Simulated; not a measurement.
# KRbLi2S2 (built on the sites of a database entry of KLiS): phonon inputs changed

Which inputs matter for the phonons of KRbLi2S2 (built on the sites of a database entry of KLiS), and which break the run?

Program: an electronic-structure code. Level of theory: DFT LDA, scalar-relativistic, plane waves, PAW. Results are calculated unless marked as measured.

This is a report of a sequence of runs, with most program output left out.

The structure was built from a prototype and need not be the compound's stable phase.

## 1. The structure

The structure is trigonal, space group P-3m1 (No. 164). The conventional cell has a = 4.124 Å, b = 4.124 Å, c = 8.978 Å, α = 90.00°, β = 90.00°, γ = 120.00°. Nearest to Rb lie 6 S at 3.34 Å and 6 Li at 3.36 Å. K has 6 Li at 3.19 Å and 6 S at 3.20 Å nearest. Nearest to Li lie 3 S at 2.38 Å. Nearest to S lie 3 Li at 2.38 Å and 3 K at 3.20 Å and 3 Rb at 3.34 Å. Farther neighbours and most contacts between anions are not listed.

## 2. Zone-centre response

The cell comes from relaxations at this level that are not shown. The zone centre comes first: it holds the modes that light can see, as far as symmetry allows. The response to a homogeneous field gives the Born charges and the dielectric tensor.

File input.yaml:

```yaml
crystal:
  lattice:
    - [4.1239751096, 0.0, 0.0]
    - [-2.0619875548, 3.5714672095, 0.0]
    - [0.0, 0.0, 8.9779735595]
  atoms:
    - { symbol: Rb, position: [0.0, 0.0, 0.0] }
    - { symbol: K, position: [0.0, 0.0, 0.5] }
    - { symbol: Li, position: [0.6666666667, 0.3333333333, 0.2636111702] }
    - { symbol: Li, position: [0.3333333333, 0.6666666667, 0.7363888298] }
    - { symbol: S, position: [0.3333333333, 0.6666666667, 0.2612785185] }
    - { symbol: S, position: [0.6666666667, 0.3333333333, 0.7387214815] }
kpoints:
  mp_grid: { grid: [6, 6, 2] }
hamiltonian:
  xc: lda
scf:
  occupations: { method: fixed }
output:
  eigenvalues: true
phonons:
  method: dfpt
  dielectric: true
  rigid_motions: translations
```

Started as:

```bash
$ dft run input.yaml --threads 8 --pin off --max-ram 14336MiB --backend cpu --events-out ev --progress --plain --runs-dir out
```

Elapsed: 14 s, on 8 threads of Intel Xeon Platinum 8559C (Emerald Rapids), shared host; peak memory 1 GiB.

A gap read on the k-mesh alone can miss the band edges.

Numbers from this step:

- gap on the k-mesh: 2.621 eV
- volume per atom: 22.04 Å³
- sum-rule residual before enforcement: 2.68e-4 eV/Å²
- miss of the charge sum rule: 0.001792 e
- estimated error of the dielectric tensor: 0.01243
- estimated error of the Born charges: 0.009995 e
- point group: -3m
- highest optical mode at the zone centre (no LO-TO term): 400.4 cm⁻¹
- lowest optical zone-centre mode: 80.59 cm⁻¹
- mean high-frequency dielectric constant: 3.764
- largest Born charge (third of the trace): -2.000 e
- mean static dielectric constant: 7.912
- top of the zone-centre spectrum with the field: 462.2 cm⁻¹

Without the LO-TO term. Patterns of degenerate modes are one choice out of their space. Modes at Γ, with each element's share of the kinetic energy:

```
mode  frequency (cm⁻¹)  symmetry  Rb %  K %  Li %  S %
   1               0.0  acoustic    42   19     7   32
   2               0.0  acoustic    42   19     7   32
   3               0.0  acoustic    42   19     7   32
   4              80.6        Eu    54   33     2   11
   5              80.6        Eu    54   33     2   11
   6             111.4        Eg     0    0    16   84
   7             111.4        Eg     0    0    16   84
   8             128.1       A2u    53    6     0   41
   9             141.0        Eu     4   47     6   42
  10             141.0        Eu     4   47     6   42
  11             151.8       A1g     0    0    19   81
  12             164.6       A2u     3   71     1   26
  13             288.3       A2u     2    4    92    2
  14             308.4       A1g     0    0    81   19
  15             400.2        Eg     0    0    84   16
  16             400.2        Eg     0    0    84   16
  17             400.4        Eu     0    0    84   15
  18             400.4        Eu     0    0    84   15
```

Displacements in mode 4 (80.6 cm⁻¹), the largest set to 1:
```
Rb1 -0.01  0.86  0.00
K2   0.01 -1.00  0.00
Li3  0.00 -0.44  0.00
Li4  0.00 -0.44  0.00
S5   0.00 -0.44  0.00
S6   0.00 -0.44  0.00
```

Displacements in mode 13 (288.3 cm⁻¹), the largest set to 1:
```
Rb1  0.00  0.00 -0.06
K2   0.00  0.00 -0.13
Li3  0.00  0.00  1.00
Li4  0.00  0.00  1.00
S5   0.00  0.00 -0.07
S6   0.00  0.00 -0.07
```

Before it was imposed, the acoustic sum rule was missed by 2.7e-4 eV/Å² and the charge sum rule by 0.0018 e. Small misses are needed for a sound result but don't prove that mesh and cutoff are converged. The lowest optical mode is real, 80.6 cm⁻¹.

The log warns of the k mesh: “the force constants stand on the 6×6×2 k-mesh, whose period is 10.17 times the interband length at k = (0.0000, 0.0000, 0.0000), direct gap 2.621 eV, under 14: take them and everything formed from them as unconverged”.

## 3. Phonons on a q mesh

The mesh has a single point along some directions, so zone-edge points there are not solved. Linear response on a 3×3×1 q mesh gives force constants as far as a supercell of that size would, and the tensors from the zone-centre run are typed in so that the long-range dipole term is interpolated apart.

input.yaml, the sections that differ from step 2:

```yaml
phonons:
  method: dfpt
  qmesh: [3, 3, 1]
  temperatures: { t_max: 1000, t_step: 50 }
  qpath:
    path:
      - [[0.0, 0.0, 0.0], [0.5, 0.0, 0.0], [0.33333333, 0.33333333, 0.0], [0.0, 0.0, 0.0], [0.0, 0.0, 0.5], [0.5, 0.0, 0.5], [0.33333333, 0.33333333, 0.5], [0.0, 0.0, 0.5]]
      - [[0.5, 0.0, 0.5], [0.5, 0.0, 0.0]]
      - [[0.33333333, 0.33333333, 0.5], [0.33333333, 0.33333333, 0.0]]
    npoints: 10
  non_analytic_term:
    high_frequency_dielectric_tensor: [[3.6741, 0.0, 0.0], [0.0, 3.6741, 0.0], [0.0, 0.0, 3.9427]]
    born_effective_charges:
      - { species: Rb, tensor: [[1.0137, 0.0, 0.0], [0.0, 1.0137, 0.0], [0.0, 0.0, 1.3862]] }
      - { species: K, tensor: [[0.9867, 0.0, 0.0], [0.0, 0.9867, 0.0], [0.0, 0.0, 1.2414]] }
      - { species: Li, tensor: [[1.0357, 0.0, 0.0], [0.0, 1.0357, 0.0], [0.0, 0.0, 0.614]] }
      - { species: Li, tensor: [[1.0357, 0.0, 0.0], [0.0, 1.0357, 0.0], [0.0, 0.0, 0.614]] }
      - { species: S, tensor: [[-2.0359, 0.0, 0.0], [0.0, -2.0359, 0.0], [0.0, 0.0, -1.9279]] }
      - { species: S, tensor: [[-2.0359, 0.0, 0.0], [0.0, -2.0359, 0.0], [0.0, 0.0, -1.9279]] }
    source: "zone-centre run at this cell"
# crystal, kpoints, hamiltonian, scf, output: as in step 2
```

Elapsed: 22 s, on 8 threads; peak memory 0.85 GiB.

Numbers from this step:

```yaml
sum_rule_residual_before_enforcement: 4.21e-5 eV/Å²
lowest_mode_on_the_q_mesh_acoustic_modes_at_gamma_apart: 64.27 cm⁻¹
highest_frequency_at_a_solved_wavevector_no_lo_to_term_at_gamma: 429.2 cm⁻¹
```

Frequencies (cm⁻¹) solved at each irreducible wavevector; negative means imaginary. Frequencies by wavevector, by row:

```csv
q in reciprocal lattice units,star,mode 1,mode 2,mode 3,mode 4,mode 16,mode 17,mode 18
0 0 0,1,0,0,0,80.6,400.2,400.4,400.4
0 0.3333 0,6,64.3,64.5,75.4,102.7,393.4,410.3,429.2
0.3333 0.3333 0,2,69.9,69.9,83.5,112.2,393.4,397.4,397.4
```

Symmetry leaves 3 wavevectors to solve. The lowest mode among them, the acoustic zeros apart, lies at q = (0, 0.333, 0) and is real, 64.3 cm⁻¹.

## 4. Test: looser force threshold

The change under test: looser force threshold. Small displacements give small forces, which a loose threshold can swamp. Against the base run the input also has finite displacements, to which this key belongs, in place of linear response, in the unit cell, no typed dielectric and Born tensors and a cap on SCF iterations.

input.yaml, the sections that differ from step 3:

```yaml
scf:
  occupations: { method: fixed }
  max_iter: 90
phonons:
  method: fd
  supercell: [1, 1, 1]
  dr2_threshold: 0.0001
  amplitude: 0.002
# crystal, kpoints, hamiltonian, output: as in step 3
```

Elapsed: 1.8 s, on 8 threads; peak memory 0.58 GiB.

The run finished. A setting was moved off its sound value on purpose, so it serves as a test and not as the result.

The fault put into the input: a force threshold too loose for the displacement.

## 5. Test: response accuracy low

The change under test: response accuracy low. The key sets when the response loops end. Against the base run the input also has a 2×2×1 q mesh and its own field response in place of the typed tensors.

input.yaml, the sections that differ from step 4:

```yaml
scf:
  occupations: { method: fixed }
phonons:
  method: dfpt
  dielectric: true
  rigid_motions: translations
  qmesh: [2, 2, 1]
  temperatures: { t_max: 1000, t_step: 50 }
  qpath:
    path:
      - [[0.0, 0.0, 0.0], [0.5, 0.0, 0.0], [0.33333333, 0.33333333, 0.0], [0.0, 0.0, 0.0], [0.0, 0.0, 0.5], [0.5, 0.0, 0.5], [0.33333333, 0.33333333, 0.5], [0.0, 0.0, 0.5]]
      - [[0.5, 0.0, 0.5], [0.5, 0.0, 0.0]]
      - [[0.33333333, 0.33333333, 0.5], [0.33333333, 0.33333333, 0.0]]
    npoints: 10
  response_accuracy: low
# crystal, kpoints, hamiltonian, output: as in step 4
```

The job ended after 21 s (8 threads; peak memory 1 GiB; 2.4 min of CPU time).

Numbers from this step:

```yaml
sum_rule_residual_before_enforcement: 2.74e-4 eV/Å²
lowest_mode_on_the_q_mesh_acoustic_modes_at_gamma_apart: 59.5 cm⁻¹
highest_frequency_at_a_solved_wavevector_no_lo_to_term_at_gamma: 410.4 cm⁻¹
```

Frequencies (cm⁻¹) solved at each irreducible wavevector; negative means imaginary. Frequencies by wavevector, by row:

| q in reciprocal lattice units | star | mode 1 | mode 2 | mode 3 | mode 4 | mode 16 | mode 17 | mode 18 |
| --- | --- | --- | --- | --- | --- | --- | --- | --- |
| 0 0 0 | 1 | 0 | 0 | 0 | 80.6 | 400.2 | 400.4 | 400.4 |
| 0 -0.5 0 | 3 | 59.5 | 68.6 | 82.6 | 111.6 | 391.4 | 408.7 | 410.4 |

Without the LO-TO term. Patterns of degenerate modes are one choice out of their space. The modes at Γ (shares of kinetic energy by element, %):

(Unchanged from step 2.)

With response accuracy low the modes at Γ move by less than 0.1 cm⁻¹.

The log warns of the k mesh: “the force constants stand on the 6×6×2 k-mesh, whose period is 10.17 times the interband length at k = (0.0000, 0.0000, 0.0000), direct gap 2.621 eV, under 14: take them and everything formed from them as unconverged”.

## 6. Outcome

| Item | Value |
| --- | --- |
| highest optical mode at the zone centre (no LO-TO term), base | 400 cm⁻¹ |
| lowest optical zone-centre mode, base | 80.6 cm⁻¹ |
| highest optical mode at the zone centre (no LO-TO term), response accuracy low | 400 cm⁻¹ |
| lowest optical zone-centre mode, response accuracy low | 80.6 cm⁻¹ |

Of the tests that ran, the largest move (5.6 cm⁻¹) comes with looser force threshold. With finite displacements and looser force threshold in place of linear response, the modes at Γ move by up to 5.6 cm⁻¹, and the result is not to be trusted. With response accuracy low the modes at Γ move by less than 0.1 cm⁻¹. With the field response the log warns that the k mesh is coarse for the force constants too, so the frequencies may not be converged. The q mesh is too sparse to interpolate, so only the solved wavevectors are given. The program warns that the interpolation holds no quadrupole term, so branches close to Γ can be off in this crystal. The starting cell was built on a prototype and not taken from a measurement, so the phase need not exist. These are harmonic frequencies at zero temperature: anharmonic shifts, linewidths and thermal expansion are left out.

[Logs are printed without paths, hosts, clocks, repeated set-up lines and the standing remarks that a program may print on its own settings, such as how far it seeks lower states.]

[Hosts, paths, dates, database ids (printed as entryN), source tags and the programs' standing remarks are cut or masked in the printed files.]
